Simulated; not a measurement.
**Ionisation potential and electron affinity of Sb (honeycomb bilayer)**

How far do hybrids and GW move each band edge of Sb (honeycomb bilayer) on an absolute scale?

Method: density functionals and G0W0, plane waves, PAW, Coulomb interaction cut off across the vacuum.

## Step 1: Set-up

The cell holds 4 atoms: 4 Sb. Its edges and angles: a = 4.010 Å, b = 4.010 Å, c = 37.400 Å, α = 90.0°, β = 90.0°, γ = 120.0°. Regions: layer 1 (Sb-hc), 2 atoms (2 Sb); layer 2 (Sb-hc), 2 atoms (2 Sb). Vacuum lies along c.

The structure was relaxed with PBEsol-D3(BJ). In the band run's own cell and settings the largest force is 0.07 eV/Å. The runs that relaxed it are not among those shown. Spin-orbit coupling is left out unless a step names it. The Coulomb interaction is cut off across the vacuum.

## Step 2: PBEsol, 6×6×1 mesh

The cheap functional maps the bands first; the places of the edges decide which points the dearer methods must see.

This step: DFT, PBEsol, plane waves, PAW; PAW set soft_1.

Input file input.yaml:

```yaml
crystal:
  lattice:
    - [4.0103421423, 0.0, 0.0]
    - [-2.0051710711, 3.4730581731, 0.0]
    - [0.0, 0.0, 37.4]
  atoms:
    - { symbol: Sb, position: [0.3333333333, 0.6666666667, 0.4487071665] }
    - { symbol: Sb, position: [0.6666666667, 0.3333333333, 0.4047697972] }
    - { symbol: Sb, position: [0.6666666667, 0.3333333333, 0.5952302028] }
    - { symbol: Sb, position: [0.3333333333, 0.6666666667, 0.5512928335] }
  periodic: [true, true, false]
kpoints:
  mp_grid: { grid: [6, 6, 1] }
  band_path:
    path:
      - [0, 0, 0]
      - [0.5, 0, 0]
      - [0.3333333333333, 0.3333333333333, 0]
      - [0, 0, 0]
    npoints: 10
hamiltonian:
  xc: pbesol
  pseudopotentials: { kind: paw, paw: { folder: soft_1 }, xc_functional: pbe }
scf:
  occupations: { method: fermi_dirac, width: 0.02 }
  n_extra_bands: 5
output:
  eigenvalues: true
  forces: true
  stress: true
  write_density: true
  write_potential: true
  elf: true
  volumetric_format: npy
```

Started as:

```
> dft run input.yaml --threads 4 --pin off --max-ram 17510MiB --backend cpu --events-out ev --progress --plain --runs-dir out
```

Numbers of over 12 decimals in the logs are rounded to 6 here.

The log of the run:

```text
scf.n_extra_bands = 5 over 30 filled bands (N_el = 60.0): the run solves 35 bands
Engine: dft, aarch64-unknown-linux-gnu
Pseudopotentials: kind: paw
Pseudopotential: Sb, paw, valence charge 15, recommended cutoff 420 eV (normal), soft_1/Sb.paw
Functional definition: PBEsol
  exchange = pbesol_x
  correlation = pbesol_c
Crystal: 4 atoms, lattice volume = 520.913 Å³
Basis set: ecut = 420 eV, 10229 PW (Γ), exchange–correlation on 54×54×500 points (8 copies of the dense FFT grid, shifted against one another)
Bands: 35, of which v1, the nominal top of the filled ones, is band 30 counted from 1 (29 counted from 0)
Symmetry: 12 space group operations
Space group: P-6m2 (ITA 187), of the structure as read, at distance tolerance 8.0e-5 Å
k-points: 7 of 36 (time reversal used)
Non-local potential: Sb, projectors of the file, l = 0: 2, l = 1: 2, l = 2: 2, l = 3: 1
PAW form: soft (Blöchl's): semilocal exchange-correlation on the pseudo side does not see the compensation charge
PAW frozen core: Sb, regenerated for the run's functional, and the local potential with it (the file was generated under x = pbe(κ = 0.804, μ = 0.219515), c = pbe(β = 0.066725))
PAW one-centre angular grid: Sb, 590 points (default); XC on 64 Gauss nodes
Initial density: superposition of atomic densities (neutral atoms: chi_scale 0, normalization atom)
Initial wavefunctions: pseudopotential atomic-orbital guess
Functional: x = pbesol(κ = 0.804, μ = 0.123457), c = pbesol(β = 0.046)
iter 1 solved again at ethr=8.55e-4 eV; its pass at ethr=3.10e-3 eV (dr2=5.13e-1 eV) is discarded
SCF iter   1: F=—  HF=-25631.977945 eV  |F-HF|=—  |Δ(HF+E_count)|=         —  Δρ=9.46e-3  dr2=5.16e-1  ethr=8.55e-4  ⟨swp⟩=1.9  Hψ=1868  notcnv=0
preconditioner: auto → Resta (q_TF=auto, 1.903 Å⁻¹)  ε∞=2.0  [insulator: Δε(μ)=0.852 eV  Ē_g=7.301 eV  σ=0.020 eV  W_gap=1.00  n_scr=64 (ndim 8)  ℏωp=7.3 eV  f_vac=0.693  D(μ)=0.00/eV (n_scr^D=0)  ε∞_Penn≈2.0  vacuum switching on, ρ_ref=3.9e-3 e/Å³]
SCF iter   2: F=—  HF=-25631.886128 eV  |F-HF|=—  |Δ(HF+E_count)|=   9.18e-2  Δρ=4.99e-3  dr2=1.34e-1  ethr=8.55e-4  ⟨swp⟩=2.9  Hψ=347  notcnv=0
SCF iter   3: F=—  HF=-25631.872183 eV  |F-HF|=—  |Δ(HF+E_count)|=   1.39e-2  Δρ=1.25e-3  dr2=8.90e-2  ethr=2.23e-4  ⟨swp⟩=4.4  Hψ=504  notcnv=0
SCF iter   4: F=—  HF=-25631.863260 eV  |F-HF|=—  |Δ(HF+E_count)|=   8.92e-3  Δρ=5.78e-4  dr2=3.67e-3  ethr=1.48e-4  ⟨swp⟩=3.4  Hψ=354  notcnv=0
SCF iter   5: F=—  HF=-25631.863354 eV  |F-HF|=—  |Δ(HF+E_count)|=   9.34e-5  Δρ=1.55e-4  dr2=1.25e-4  ethr=6.12e-6  ⟨swp⟩=2.7  Hψ=366  notcnv=0
SCF iter   6: F=—  HF=-25631.863485 eV  |F-HF|=—  |Δ(HF+E_count)|=   1.31e-4  Δρ=3.02e-5  dr2=1.17e-5  ethr=2.08e-7  ⟨swp⟩=3.1  Hψ=425  notcnv=0
SCF iter   7: F=—  HF=-25631.863469 eV  |F-HF|=—  |Δ(HF+E_count)|=   1.53e-5  Δρ=7.75e-6  dr2=4.82e-7  ethr=1.95e-8  ⟨swp⟩=3.0  Hψ=415  notcnv=0
SCF iter   8: F=-25631.863470 eV  HF=-25631.863470 eV  |F-HF|=1.19e-8  |Δ(HF+E_count)|=   1.12e-6  Δρ=9.13e-7  dr2=7.39e-9  ethr=1.67e-10  ⟨swp⟩=18.3  Hψ=2470  notcnv=0
SCF 1 converged in 8 iterations: F = -25631.863470 eV  dr2 = 7.39e-9
[...]
NSCF: frozen V_eff on 31 k-points
SCF converged after 8 iterations
Free energy (F): -25631.863470 eV
Harris-Foulkes:  -25631.863470 eV  (|F-HF|=1.19e-8)
Internal energy: -25631.863470 eV  (E = F + TS)
E sigma→0 (E₀):  -25631.863470 eV
Fermi energy:    -4.315382 eV
--- Per-component energies (eV) ---
  E_band       = -1518.215050
  E_kinetic    = 652.880173
  E_local      = -148149.536991  (includes V_loc(G=0)·N_el)
  E_nonlocal   = 1565.994818
  E_hartree    = 73101.842733
  E_xc         = -391.781526
  E_vxc        = -361.577906  (∫ρ·V_xc dr)
  E_paw        = -17871.073372  (= ΣΔE_a)
  E_vpaw       = -1429.666582  (= ΣTr[D̂ρ^β])
  E_aug_tail   = 0.000524  (compensation charges beyond the density's cutoff)
  E_ewald      = 65458.482750
  E_core_change = 1.327420  (= ΣΔE_core)
  E_smearing   = -0.000000  (= −TS)
  E_closure    = 0.000000  (closes the sum)
  Σ components = -25631.863470   (vs F -25631.863470, Δ=0.00e0)
--- Forces (eV/Å), atoms counted from 1 ---
  atom   1  Sb     0.00000000    -0.00000000    -0.06686307
  atom   2  Sb    -0.00000000     0.00000000    -0.07185609
  atom   3  Sb     0.00000000     0.00000000     0.07185609
  atom   4  Sb     0.00000000    -0.00000000     0.06686307
  max |Σ_I F_I| component: 9.25e-17 eV/Å
--- 2D stress c σ (N/m, compression-positive) ---
        1.242897      -0.000000       0.000000
        0.000000       1.242897       0.000000
        0.000000       0.000000       0.000000
  P = ½ c Tr σ = 1.2429 N/m
--- Band table (eV; the first three rows and the last of 7) ---
  k-point 0: bands = [... 26 lower, -4.7325, -4.7325, -4.6582, -4.6582, -3.0935, -2.6086, -1.9601, -1.9601, ... 1 higher]
  k-point 1: bands = [... 26 lower, -6.0811, -5.3448, -5.2711, -4.8381, -3.1264, -2.8016, -1.4910, -1.4347, ... 1 higher]
  k-point 2: bands = [... 26 lower, -6.1974, -6.1414, -6.0683, -5.3929, -3.9510, -3.2320, -2.0862, -1.3666, ... 1 higher]
  k-point 6: bands = [... 26 lower, -7.3253, -6.8899, -6.6992, -6.3364, -3.8609, -3.2821, -1.7860, -1.7309, ... 1 higher]
```

It took 7.5 s on 4 threads of Arm Neoverse V2, shared host; peak memory 0.93 GiB; 29 s of CPU time.

This step gave:

```yaml
filled_bands: 30
gap: 0.7071 eV
valence_top_at: Γ
conduction_bottom_at: k = (0.000, 0.333, 0.000)
least_direct_gap: 1.236 eV
cell_height: 37.40 Å
thickness_between_outer_atoms: 7.123 Å
ionisation_potential_top_face: 4.658 eV
electron_affinity_top_face: 3.951 eV
```

The gap is indirect, with the least direct gap 0.53 eV higher.

The planar mean of the electrostatic potential energy oscillates, so the rows of the table below give means over windows of 1 Å about each position, cut where the curve ends. Its maxima inside the range that stand out by 2 % of the span (Å: eV): -2.7: -10.4, 0.0: -0.624, 2.7: -10.4. Its minima: -3.4: -12.4, -1.9: -12.4, 1.9: -12.4, 3.4: -12.4.

The planar mean of the electrostatic potential energy by height above the sheet's middle; means over each step:

```tsv
height above the sheet's middle (Å)	planar mean of the electrostatic potential energy (eV)
-8	-6.7e-4
-7	-0.00813
-6	-0.104
-5	-1.40
-4	-9.37
-3	-11.2
-2	-11.8
-1	-4.91
0	-0.838
1	-4.91
2	-11.8
3	-11.2
4	-9.37
5	-1.40
6	-0.104
7	-0.00813
8	-6.7e-4
```

## Step 3: HSE06, 3×3×1 mesh

HSE06 mixes in a quarter of exact exchange at short range. Exchange couples all pairs of k points, which makes a full band path dear, so levels are read on the mesh and at chosen points.

This step: DFT, HSE06, plane waves, PAW; PAW set soft_1.

Input file input.yaml:

```yaml
crystal:
  lattice:
    - [4.0103421423, 0.0, 0.0]
    - [-2.0051710711, 3.4730581731, 0.0]
    - [0.0, 0.0, 37.4]
  atoms:
    - { symbol: Sb, position: [0.3333333333, 0.6666666667, 0.4487071665] }
    - { symbol: Sb, position: [0.6666666667, 0.3333333333, 0.4047697972] }
    - { symbol: Sb, position: [0.6666666667, 0.3333333333, 0.5952302028] }
    - { symbol: Sb, position: [0.3333333333, 0.6666666667, 0.5512928335] }
  periodic: [true, true, false]
kpoints:
  mp_grid: { grid: [3, 3, 1] }
  band_path:
    path:
      - [0.0, 0.0, 0.0]
      - [0.5, 0.0, 0.0]
      - [0.3333333333, 0.3333333333, 0.0]
      - [0.0, 0.3333333333, 0.0]
      - [0.25, 0.0, 0.0]
    npoints: 1
hamiltonian:
  xc: hse06
  pseudopotentials: { kind: paw, paw: { folder: soft_1 } }
scf:
  occupations: { method: fixed }
  n_extra_bands: 5
output:
  eigenvalues: true
```

The log of the run:

```text
[...]
davidson cushion auto → on  (no smearing: the cushion is to keep the highest requested band from converging to the state above it; pin scf.eigensolver.cushion to override)
Crystal: 4 atoms, lattice volume = 520.913 Å³
Basis set: ecut = 420 eV, 10229 PW (Γ)
Bands: 35, of which v1, the nominal top of the filled ones, is band 30 counted from 1 (29 counted from 0)
[... 1 set-up line left out ...]
[...]
k-points: 3 of 9 (time reversal used)
[...]
SCF iter   5: F=—  HF=-25936.983360 eV  |F-HF|=—  |Δ(HF+E_count)|=   6.33e-3  Δρ=6.74e-4  dr2=9.14e-4  ethr=1.20e-6  ⟨swp⟩=4.7  Hψ=592  notcnv=0
eigensolver tolerance schedule calibrated: the retry pair's looser diagonalisation under-reported the residual by θ = 0.21 (0.10/decade); ethr = c·dr2/N_el runs at the constant in force after the calibration composes with the one it found (an armed cap, an earlier calibration), c = 9.4e-2
[...]
SCF 3 converged in 3 iterations: F = -25954.057648 eV  dr2 = 5.01e-8
hybrid outer 2: dexx = +9.562e-7 eV, tail = 1.29e-7 eV, Δε = 2.79e-3 eV (about 1.99e-4 eV left of the loop's levels)
NSCF: frozen V_eff on 5 k-points
hybrid SCF converged: 2 outer / 8 inner (+7 warm-up), last move |dexx| = 9.56e-7 eV, tail = 1.29e-7 eV
Stability not checked: this state was not tested for a lower state beside it, because the functional holds exact exchange (a hybrid, or Hartree-Fock), whose exchange loop this test does not read (fock_operator; see scf.lower_state_search)
Free energy (F): -25954.057649 eV
Frozen-core exchange: fock
[...]
Internal energy: -25954.057649 eV  (E = F + TS)
E sigma→0 (E₀):  -25954.057649 eV
Fermi energy:    -4.858664 eV
[...]
--- Band table (eV) ---
  k-point 0: bands = [... 26 lower, -4.9375, -4.9375, -4.8587, -4.8587, -2.4666, -1.9670, -1.4787, -1.4787, ... 1 higher]
  k-point 1: bands = [... 26 lower, -6.4684, -6.4607, -6.3830, -5.5414, -3.5473, -2.7994, -1.5724, -0.8461, ... 1 higher]
  k-point 2: bands = [... 26 lower, -7.7339, -7.2272, -7.0385, -6.5920, -3.4908, -2.8734, -1.2933, -1.2113, ... 1 higher]
  the weakly bound empty levels are not read free of the cell's end (exact_exchange)
```

Elapsed: 61 s, on 4 threads; peak memory 5 GiB.

This step gave:

```yaml
gap: 1.311 eV
valence_top_at: Γ
conduction_bottom_at: k = (0.000, 0.333, 0.000)
least_direct_gap: 1.790 eV
cell_height: 37.40 Å
thickness_between_outer_atoms: 7.123 Å
ionisation_potential_top_face: 4.859 eV
electron_affinity_top_face: 3.547 eV
exact_exchange_fraction: 0.25
```

The gap stands +0.60 eV against PBEsol.

## Step 4: G0W0@PBEsol, 340 bands, 6×6×1 mesh

Now the one-shot GW correction: screening in the RPA, then the self-energy of the levels asked for. This step takes PAW set soft_1 files.

This step: G0W0 on PBEsol, plane waves, PAW; PAW set soft_1.

Input file input.yaml:

```yaml
crystal:
  lattice:
    - [4.0103421423, 0.0, 0.0]
    - [-2.0051710711, 3.4730581731, 0.0]
    - [0.0, 0.0, 37.4]
  atoms:
    - { symbol: Sb, position: [0.3333333333, 0.6666666667, 0.4487071665] }
    - { symbol: Sb, position: [0.6666666667, 0.3333333333, 0.4047697972] }
    - { symbol: Sb, position: [0.6666666667, 0.3333333333, 0.5952302028] }
    - { symbol: Sb, position: [0.3333333333, 0.6666666667, 0.5512928335] }
  periodic: [true, true, false]
kpoints:
  mp_grid: { grid: [6, 6, 1] }
hamiltonian:
  xc: pbesol
  pseudopotentials: { kind: paw, paw: { folder: soft_1 }, xc_functional: pbe }
scf:
  occupations: { method: fixed }
gw:
  n_empty_bands: 310
  ecut_chi: 41
  qp_bands: [v2, c2]
  qp_kpoints: band_edges
  screening: { model: contour_deformation }
```

The log of the run:

```text
[...]
Crystal: 4 atoms, lattice volume = 520.913 Å³
Basis set: ecut = 420 eV, 10229 PW (Γ)
Bands: 36, of which v1, the nominal top of the filled ones, is band 30 counted from 1 (29 counted from 0)
[... 1 set-up line left out ...]
[...]
k-points: 7 of 36 (time reversal used)
[...]
1    32     -2.8017    -8.5374    -3.1992   -12.3479  0.7321    -2.1761    -2.1903  root
[...]
6    29     -6.6992   -14.4415     1.7966   -12.4992  0.6890    -6.8455    -6.8448  root
     6    30     -6.3365   -14.4058     1.4709   -12.8470  0.7101    -6.4247    -6.4244  root
     6    31     -3.8610    -6.8157    -2.8660   -10.0578  0.7408    -3.4809    -3.4849  root
     6    32     -3.2822    -7.2479    -3.0494   -10.7493  0.7304    -2.8231    -2.8303  root
[key lines of the parts left out:]
SCF converged after 8 iterations
Free energy (F): -25631.863450 eV
Fermi energy:    -4.658253 eV
```

It took 2.8 min on 4 threads; peak memory 3.9 GiB; 11 min of CPU time.

This step gave:

* bands summed: 340
* plane waves in the screening matrix: 303
* G0W0 gap on the mesh: 1.078 eV
* k of the valence top: 0, 0, 0
* k of the conduction bottom: 0, 0.3333, 0
* starting gap on the mesh: 0.7071 eV
* least direct G0W0 gap on the computed points: 1.922 eV

The gap on the mesh goes from 0.71 eV to 1.08 eV, a correction of +0.37 eV. Between the two edge states, bare exchange in place of the xc potential would open the gap by 4.04 eV, and correlation takes back 3.67 eV.

## Step 5: G0W0@PBEsol, 798 bands, 6×6×1 mesh

Bands and screening cutoff are moved together, since each hides the error of the other.

input.yaml: that of step 4 with these lines changed.

```diff
@@ -18,5 +18,6 @@
   occupations: { method: fixed }
+  convergence: { dr2_threshold: 1.0e-10 }
 gw:
-  n_empty_bands: 310
-  ecut_chi: 41
+  n_empty_bands: 768
+  ecut_chi: 75.0
   qp_bands: [v2, c2]
```

The log of the run:

```text
[...]
Crystal: 4 atoms, lattice volume = 520.913 Å³
Basis set: ecut = 420 eV, 10229 PW (Γ)
Bands: 36, of which v1, the nominal top of the filled ones, is band 30 counted from 1 (29 counted from 0)
[... 1 set-up line left out ...]
[...]
k-points: 7 of 36 (time reversal used)
[...]
1    32     -2.8015    -8.5373    -3.4418   -12.3479  0.7304    -2.4277    -2.4328  root
[...]
6    29     -6.6991   -14.4415     1.5382   -12.4992  0.6884    -7.1107    -7.1031  root
     6    30     -6.3364   -14.4058     1.1920   -12.8470  0.7078    -6.7076    -6.7032  root
     6    31     -3.8608    -6.8158    -3.0278   -10.0578  0.7397    -3.6454    -3.6466  root
     6    32     -3.2821    -7.2479    -3.2336   -10.7493  0.7285    -3.0122    -3.0143  root
[key lines of the parts left out:]
SCF converged after 11 iterations
Free energy (F): -25631.863450 eV
Fermi energy:    -4.658082 eV
```

It took 18 min on 4 threads; peak memory 11 GiB; 69 min of CPU time.

Numbers from this step:

```
bands summed                                 : 798
plane waves in the screening matrix          : 755
G0W0 gap on the mesh                         : 1.248 eV
k of the valence top                         : 0, 0, 0
k of the conduction bottom                   : 0, 0.3333, 0
starting gap on the mesh                     : 0.7072 eV
least direct G0W0 gap on the computed points : 2.022 eV
```

Against the run with 6×6×1 mesh, 310 empty bands, screening to 41 eV, PAW set soft_1 files, the gap moves by +0.17 eV.

## Step 6: Edges on one scale

Energies in eV below the vacuum level of the top face. Times are wall times on 4 threads of Arm Neoverse V2, shared host, good to a factor of about two.

```tsv
level	mesh	ionisation potential	electron affinity	difference	time
PBEsol	6×6×1	4.66	3.95	0.71	7.5 s
HSE06	3×3×1	4.86	3.55	1.31	61 s
G0W0@PBEsol, 340 bands	6×6×1	4.59	3.52	1.08	2.8 min
G0W0@PBEsol, 798 bands	6×6×1	4.96	3.71	1.25	18 min
```

## Step 7: Results

```
PBEsol                                           : IP 4.66 eV, EA 3.95 eV
HSE06                                            : IP 4.86 eV, EA 3.55 eV
G0W0@PBEsol, 798 bands (short of the band limit) : IP 4.96 eV, EA 3.71 eV
estimated G0W0 limit                             : IP 5.23 eV, EA 3.85 eV
known limits                                     : not at the basis limit; coarse mesh for a sheet; no spin-orbit coupling
```

**Reading.** From 340 to 798 bands the ionisation potential grows by +0.36 eV while the gap changes by +0.17 eV. A line in one over the bands estimates limits of 5.23 eV and 3.85 eV. Against PBEsol, G0W0 at that limit moves the valence edge by −0.57 eV and the conduction edge by +0.10 eV. Absolute G0W0 levels, the valence edge above all, usually converge more slowly with bands than the gap, and all values hold for this one mesh. The mesh in the plane is coarse for a sheet; gap and any exciton binding can still move on denser ones. The many-body steps are scalar-relativistic: spin-orbit coupling is not in them.

[Paths, hosts, dates, memory and timing lines, banners, echoed tables and standing remarks are left out of the program output.]

[Logs are printed without paths, hosts, clocks, repeated set-up lines and the standing remarks that a program may print on its own settings, such as how far it seeks lower states.]

[Runs of the session that timed out or met a known fault of the program may be left out.]

[Cells called generated may have been cut or substituted from an entry of the Crystallography Open Database or the Materials Project.]

[Hosts, paths, dates, database ids (printed as entryN), source tags and the programs' standing remarks are cut or masked in the printed files.]
